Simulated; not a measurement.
# Quasiparticle gap of MgI2/MgI2 (1T bilayer), part 2 of 2

How far does one-shot GW move the PBE gap of MgI2/MgI2 (1T bilayer)?

PBE, then G0W0 on it, plane waves, PAW. Known limits of the many-body steps: finite bands, screening cutoff and k mesh; no spin-orbit coupling in G0W0.

So far. Step 3 (The PBE band structure): Over mesh and path the gap is 3.545 eV, from k = Γ to k = (0.500, 0.000, 0.000). The least direct gap found is 3.956 eV, at k = Γ. The program's warnings for this run: xc potential rough in thin density.

### 4. G0W0 on the 3×3×1 mesh

G0W0 replaces the xc potential by a self-energy built once from the orbitals of the start. Levels are corrected in the window of bands that the input names, at points of the mesh.

This step: G0W0 on PBE, plane waves, PAW.

Contents of input.yaml:

```yaml
crystal:
  lattice:
    - [4.1287607801, 0.0, 0.0]
    - [-2.06438039, 3.5756117217, 0.0]
    - [0.0, 0.0, 43.6]
  atoms:
    - { symbol: Mg, position: [0.0, 0.0, 0.4215036239] }
    - { symbol: I, position: [0.3333333333, 0.6666666667, 0.4599560001] }
    - { symbol: I, position: [0.6666666667, 0.3333333333, 0.3829690009] }
    - { symbol: Mg, position: [0.3333333333, 0.6666666667, 0.5785012685] }
    - { symbol: I, position: [0.0, 0.0, 0.6170309991] }
    - { symbol: I, position: [0.6666666667, 0.3333333333, 0.540040629] }
  periodic: [true, true, false]
kpoints:
  mp_grid: { grid: [3, 3, 1] }
hamiltonian:
  xc: pbe
scf:
  occupations: { method: fixed }
  convergence: { dr2_threshold: 1.0e-10 }
gw:
  n_empty_bands: 949
  ecut_chi: 75.0
  qp_bands: [v2, c2]
  qp_kpoints: band_edges
  screening: { model: contour_deformation }
```

Started as:

```console
dft run input.yaml --threads 4 --pin off --max-ram 17510MiB --backend cpu --events-out ev --progress --plain --runs-dir out
```

Numbers of over 12 decimals in the logs are rounded to 6 here.

The log of the run:

```text
[...]
Crystal: 6 atoms, lattice volume = 643.660 Å³
Basis set: ecut = 420 eV, 12409 PW (Γ)
Bands: 53, of which v1, the nominal top of the filled ones, is band 44 counted from 1 (43 counted from 0)
Symmetry: 6 space group operations
[...]
k-points: 3 of 9 (time reversal used)
[...]
SCF iter   1: F=—  HF=-33905.285183 eV  |F-HF|=—  |Δ(HF+E_count)|=         —  Δρ=5.55e-4  dr2=5.10e-3  ethr=1.77e-3  ⟨swp⟩=8.3  Hψ=690  notcnv=0  defer=20
[...]
SCF iter  11: F=-33905.282278 eV  HF=-33905.282278 eV  |F-HF|=1.31e-10  |Δ(HF+E_count)|=  4.80e-10  Δρ=2.43e-8  dr2=5.26e-12  ethr=1.00e-12  ⟨swp⟩=38.0  Hψ=1181  notcnv=0
the search or the solves at the SCF's close seem to have found levels that the self-consistency loop had missed (the run counts 1). By its estimate they hold under 1e-12 electrons; where the run keeps them, the occupations were computed again with them
SCF 1 converged in 11 iterations: F = -33905.282278 eV  dr2 = 5.26e-12
[...]
G₀W₀ screening: q 1/3
[... further progress lines ...]
[...]
SCF converged after 11 iterations
Free energy (F): -33905.282278 eV
[...]
Internal energy: -33905.282278 eV  (E = F + TS)
E sigma→0 (E₀):  -33905.282278 eV
Fermi energy:    -6.294252 eV
[...]
--- Band table (eV) ---
  k-point 0: bands = [... 40 lower, -6.3486, -6.3486, -6.2943, -6.2943, -2.3511, -1.8631 (-1.8631°), -1.4074 (-1.4074°), -1.3439 (-1.3439°), ... 5 higher]
  k-point 1: bands = [... 40 lower, -7.0504, -6.7688, -6.7286, -6.6126, -2.3106, -2.1901, -0.9642, -0.7440, ... 5 higher]
  k-point 2: bands = [... 40 lower, -7.3210, -7.1424, -7.1329, -6.9626, -1.9587, -1.9035, -0.2476, 0.0283, ... 5 higher]
  ° read free of the cell's end (the report's vacuum.weakly_bound_levels)
--- G₀W₀: contour deformation, 6 samples at zero and on the imaginary axis and 1 off it, 9 q-points, 949 empty bands' worth ---
  eigenvalues of the whole cell's RPA ε∞ on this k-mesh (on a slab, of 1 + 4πα/V) = 1.2286, 2.3194, 2.3194; static W/v taken at q = 0 is 0.515973
  gw.qp_kpoints: band_edges: 3 of 3 stored k-points solved, in 1 pass; an edge of the gap read off the rows below is read off those points alone
    ik  band        ε_KS         Σx   Σc(E_QP)       V_xc       Z   E_QP_lin       E_QP  E_QP is
     0    43     -6.2943   -17.9449     1.7681   -15.0787  0.7866    -7.4111    -7.3923  root
     0    44     -6.2943   -17.9449     1.7681   -15.0787  0.7866    -7.4111    -7.3923  root
     0    45     -2.3511    -6.7902    -3.4087   -10.8558  0.8177    -1.6888    -1.6943  root
     0    46     -1.8631    -6.7380    -3.4530   -10.9549  0.8136    -1.0910    -1.0993  root
     1    43     -6.7286   -17.5249     1.8436   -14.5343  0.7828    -7.8978    -7.8755  root
     1    44     -6.6126   -17.6281     1.8106   -14.7039  0.7846    -7.7463    -7.7262  root
     1    45     -2.3106    -6.4259    -3.4771   -10.5927  0.8061    -1.6146    -1.6209  root
     1    46     -2.1901    -6.3068    -3.5081   -10.5162  0.8055    -1.4822    -1.4889  root
     2    43     -7.1329   -16.9568     1.8604   -13.9760  0.7822    -8.2743    -8.2532  root
     2    44     -6.9626   -17.1378     1.8057   -14.2231  0.7836    -8.0920    -8.0715  root
     2    45     -1.9587    -6.7923    -3.4126   -10.8967  0.8053    -1.2605    -1.2669  root
     2    46     -1.9035    -7.0071    -3.4365   -11.1626  0.8041    -1.1775    -1.1845  root
```

Elapsed: 12 min, on 4 threads of Arm Neoverse V1, shared host; peak memory 13 GiB; 45 min of CPU time.

This step gave:

| Property | Result |
| --- | --- |
| bands summed | 993 |
| plane waves in the screening matrix | 895 |
| q-points in the mesh | 9 |
| G0W0 gap over the corrected points | 5.698 eV |
| k of the valence top | 0, 0, 0 |
| k of the conduction bottom | 0, 0, 0 |
| starting gap on the mesh | 3.943 eV |
| Z at the valence top | 0.7866 |
| Z at the conduction bottom | 0.8177 |
| least direct G0W0 gap over the corrected points | 5.698 eV |

Over all 3 irreducible mesh points the G0W0 gap is 5.698 eV, direct, at k = Γ. The PBE gap of this run on the mesh is 3.943 eV. The two states that bound the G0W0 gap lie that far apart at the start, so the correction of the gap is 5.698 − 3.943 = +1.755 eV. The start of this run differs from the step before in mesh (6×6×1 and 3×3×1).

Labels follow the order of the start: v1 is the top filled band, c1 the lowest empty one; levels that stay degenerate share a row, the window can cut a multiplet, doubted levels are not marked in this list, bands outside the window were not corrected, and the list may be a part of the corrected levels. The levels before and after the correction (eV, zero at the valence-band top of each column):

```
           conduction bottom  valence top
Kohn-Sham               3.94         0.00
     G0W0               5.70         0.00
```

```
             level  occupation  energy (eV)
Kohn-Sham  Γ v2-v1           2        0.000
Kohn-Sham     Γ c1           0        3.943
Kohn-Sham     Γ c2           0        4.431
     G0W0  Γ v2-v1           2        0.000
     G0W0     Γ c1           0        5.698
     G0W0     Γ c2           0        6.293
```

The parts of the quasiparticle energy for the two states that bound the G0W0 gap, in eV on the run's own scale (QP = start + Σx + Σc − Vxc, with Σc at the quasiparticle energy):

```
             edge  k  band   start       Σx      Σc      Vxc      Z      QP
      valence top  Γ    43  −6.294  −17.945   1.768  −15.079  0.787  −7.392
conduction bottom  Γ    45  −2.351   −6.790  −3.409  −10.856  0.818  −1.694
```

### 5. Spin-orbit coupling in PBE

This run has two-component orbitals with spin-orbit coupling.

This step: DFT, PBE with spin-orbit coupling, plane waves, PAW.

input.yaml, the sections that differ from step 4:

```yaml
kpoints:
  mp_grid: { grid: [6, 6, 1] }
  band_path:
    path: [[0.0, 0.0, 0.0], [0.5, 0.0, 0.0], [0.3333333333, 0.3333333333, 0.0]]
    npoints: 1
scf:
  occupations: { method: fixed }
  n_extra_bands: 12
magnetization:
  noncollinear: true
  spin_orbit: true
output:
  eigenvalues: true
  forces: true
  stress: true
  write_density: true
  write_potential: true
  elf: true
  volumetric_format: npy
# crystal, hamiltonian: as in step 4
# gw: removed
```

The log of the run:

```text
[...]
non-collinear run that drives no moment, with spin-orbit: no starting moment large enough to seed its density (crystal.atoms[].spin), no starting occupations that ask for one, no magnetisation constraint and no magnetic field, so the semilocal B_xc is pinned to zero
Crystal: 6 atoms, lattice volume = 643.660 Å³
Basis set: ecut = 420 eV, 12409 PW (Γ), exchange–correlation on 60×60×600 points (8 copies of the dense FFT grid, shifted against one another)
Bands: 100, of which v1, the nominal top of the filled ones, is band 88 counted from 1 (87 counted from 0)
Symmetry: 6 space group operations + 6 with time reversal
[...]
k-points: 7 of 36 (time reversal used)
Projection manifold: j_resolved (fully-relativistic pseudo-atomic orbitals)
[...]
SCF iter   1: F=—  HF=-33918.050491 eV  |F-HF|=—  |Δ(HF+E_count)|=         —  Δρ=9.38e-3  dr2=1.06e0  dr2_m=0.00e0 (ungated)  ethr=1.23e-3  |M|=0.00e0 ∫|m|=0.00e0 μB  |m|>n=0.0e0 m-floor=0.0e0 τ_xc=0.0e0  β_m=0.30  ⟨swp⟩=2.0  Hψ=3910  notcnv=0  defer=56
[...]
spin=Noncollinear: Resta preconditioning applied to the charge; magnetization (m_x, m_y, m_z) channels mix plain (no charge-response kernel on spin).
SCF iter   2: F=—  HF=-33917.852706 eV  |F-HF|=—  |Δ(HF+E_count)|=   1.98e-1  Δρ=6.36e-3  dr2=4.04e-1  dr2_m=0.00e0 (ungated)  ethr=1.20e-3  |M|=0.00e0 ∫|m|=0.00e0 μB  |m|>n=0.0e0 m-floor=0.0e0 τ_xc=0.0e0  β_m=0.54  ⟨swp⟩=3.3  Hψ=773  notcnv=0  defer=56
[...]
site 1: m = (+0.0000, +0.0000, +0.0000) μB, |m| = 0.0000 μB  (R = 1.20 Å)
  site 2: m = (+0.0000, +0.0000, +0.0000) μB, |m| = 0.0000 μB  (R = 1.20 Å)
  site 3: m = (+0.0000, +0.0000, +0.0000) μB, |m| = 0.0000 μB  (R = 1.20 Å)
  site 4: m = (+0.0000, +0.0000, +0.0000) μB, |m| = 0.0000 μB  (R = 1.20 Å)
  site 5: m = (+0.0000, +0.0000, +0.0000) μB, |m| = 0.0000 μB  (R = 1.20 Å)
Free energy (F): -33917.787066 eV
[...]
Internal energy: -33917.787066 eV  (E = F + TS)
E sigma→0 (E₀):  -33917.787066 eV
Fermi energy:    -5.960499 eV
[...]
--- Forces (eV/Å), atoms counted from 1 ---
  atom   1  Mg     0.00000000     0.00000000    -0.02625132
  atom   2  I     -0.00000000     0.00000000     0.00491449
  atom   3  I      0.00000000    -0.00000000    -0.11419928
  atom   4  Mg     0.00000000    -0.00000000     0.02645436
  atom   5  I      0.00000000    -0.00000000     0.11402240
  atom   6  I     -0.00000000     0.00000000    -0.00494719
  max |Σ_I F_I| component: 6.53e-6 eV/Å
--- 2D stress c σ (N/m, compression-positive) ---
        2.039353      -0.000000       0.000000
       -0.000000       2.039353       0.000000
        0.000000       0.000000       0.000000
  P = ½ c Tr σ = 2.0394 N/m
--- Band table (eV; the first three rows and the last of 7) ---
  k-point 0: bands = [... 84 lower, -6.0173, -6.0173, -5.9605, -5.9605, -2.3583, -2.3583, -1.8694 (-1.8694°), -1.8694 (-1.8694°), ... 8 higher]
  k-point 1: bands = [... 84 lower, -6.3280, -6.3148, -6.1640, -6.1582, -1.6204 (-1.6204°), -1.6154 (-1.6154°), -1.4999 (-1.4999°), -1.4954 (-1.4954°), ... 8 higher]
  k-point 2: bands = [... 84 lower, -6.5728, -6.5603, -6.3959, -6.3911, -2.3193, -2.3079, -2.2006, -2.1878, ... 8 higher]
  k-point 6: bands = [... 84 lower, -7.0503, -7.0267, -6.9576, -6.9091, -1.9740, -1.9734, -1.9141, -1.9036, ... 8 higher]
  ° read free of the cell's end (the report's vacuum.weakly_bound_levels)
[key lines of the parts left out:]
SCF converged after 9 iterations
Magnetization: |M| = 0.0000 μB,  M = (+0.0000, +0.0000, +0.0000) μB
```

It took 94 s on 4 threads; peak memory 4.1 GiB.

This step gave:

| Property | Result |
| --- | --- |
| gap | 3.189 eV |
| valence top at | Γ |
| conduction bottom at | M |
| least direct gap | 3.602 eV |
| cell height | 43.60 Å |
| thickness between outer atoms | 10.21 Å |
| ionisation potential (top face) | 5.957 eV |
| electron affinity (top face) | 2.768 eV |

Over mesh and listed points the gap is 3.189 eV, from k = Γ to k = (0.500, 0.000, 0.000). The least direct gap found is 3.602 eV, at k = Γ. PBE+SOC against PBE: 3.189 − 3.545 = −0.356 eV, with the same mesh, set of files (read in its fully relativistic form for the spin-orbit run) and cutoff, and both edges at the same k points. The spin-orbit run sees mesh and listed points alone, so its gap is an upper bound: the coupling can move an edge off these points, the more so as this crystal has no centre of inversion, and the change over the zone, its sign included where it is small, is not known.

### 6. The runs together

Each gap is the least one over the points named; times are wall times on shared hosts, not benchmarks. A G0W0 time includes the run's own self-consistent start. Runs with listed points see these and the mesh alone, so an edge that moves elsewhere is missed. Rows marked * are further runs, not shown as steps, whose inputs differ from the G0W0 step on the same start in the columns given; solver thresholds can differ too.

```
    level   mesh       files, cutoff  bands summed, screening                         points  gap (eV)  valence top      conduction bottom  least direct gap (eV)     time
      PBE  6×6×1  soft_2 PAW, 420 eV                        -                  mesh and path     3.545            Γ  (0.500, 0.000, 0.000)                  3.956     22 s
  PBE+SOC  6×6×1  soft_2 PAW, 420 eV                        -         mesh and listed points     3.189            Γ  (0.500, 0.000, 0.000)                  3.602     94 s
G0W0@PBE*  3×3×1  soft_2 PAW, 420 eV               427, 41 eV  all 3 irreducible mesh points     5.506            Γ                      Γ                  5.506  2.1 min
 G0W0@PBE  3×3×1  soft_2 PAW, 420 eV               993, 75 eV  all 3 irreducible mesh points     5.698            Γ                      Γ                  5.698   12 min
```

### 7. Summary of results

```
PBE gap over mesh and path                      : 3.545 eV, from k = Γ to k = (0.500, 0.000, 0.000)
G0W0@PBE gap over all 3 irreducible mesh points : 5.698 eV, direct, at k = Γ
PBE+SOC gap over mesh and listed points         : 3.189 eV
GW settings                                     : 3×3×1 mesh, 949 empty bands, screening to 75 eV
known limits                                    : finite bands, screening cutoff and k mesh; no spin-orbit coupling in G0W0
```

What this shows: Over all 3 irreducible mesh points the G0W0 gap is 5.698 eV, direct, at k = Γ. The PBE gap of this run on the mesh is 3.943 eV. The two states that bound the G0W0 gap lie that far apart at the start, so the correction of the gap is 5.698 − 3.943 = +1.755 eV. The valence state moves by −7.392 − (−6.294) = −1.098 eV and the conduction state by −1.694 − (−2.351) = +0.657 eV, on the run's own scale; with 427 bands the edge states move by −0.756 and +0.807 eV, so the split between the edges depends on the bands and cutoff. Over mesh and path, PBE puts the conduction bottom at k = (0.500, 0.000, 0.000), where no G0W0 correction was computed. The G0W0 gap over the whole zone is therefore not known from this run; at its settings it can only be equal to or under the 5.698 eV found, and no correction is carried over from another point. For the start itself the gap is 3.545 eV over mesh and path and 3.943 eV on the mesh of the G0W0 run, in runs that differ in mesh (6×6×1 and 3×3×1). From 427 bands and 41 eV to 993 bands and 75 eV the gap moves by 5.698 − 5.506 = +0.192 eV; bands and screening cutoff rise together, so their parts are not told apart. Two runs can't test a law of convergence, so the limit is not known. PBE+SOC against PBE: 3.189 − 3.545 = −0.356 eV, with the same mesh, set of files (read in its fully relativistic form for the spin-orbit run) and cutoff, and both edges at the same k points. The spin-orbit run sees mesh and listed points alone, so its gap is an upper bound: the coupling can move an edge off these points, the more so as this crystal has no centre of inversion, and the change over the zone, its sign included where it is small, is not known. What spin-orbit coupling does to the G0W0 levels was not computed, so no sum with the G0W0 gap is formed. The G0W0 runs are scalar-relativistic. No pair of G0W0 runs that differ in the mesh alone is shown (3×3×1 is a supercell whose nearest images lie 12 Å apart), so the error from the mesh is not known here. G0W0 is shown with one set of atomic data (soft_2 PAW), so the error from the files is not known here.

[Paths, hosts, dates, memory and timing lines, banners, echoed tables and standing remarks are left out of the program output.]

[Logs are printed without paths, hosts, clocks, repeated set-up lines and the standing remarks that a program may print on its own settings, such as how far it seeks lower states.]

[Runs of the session that timed out or met a known fault of the program may be left out.]

[Cells called generated may have been cut or substituted from an entry of the Crystallography Open Database or the Materials Project.]

[Hosts, paths, dates, database ids (printed as entryN), source tags and the programs' standing remarks are cut or masked in the printed files.]
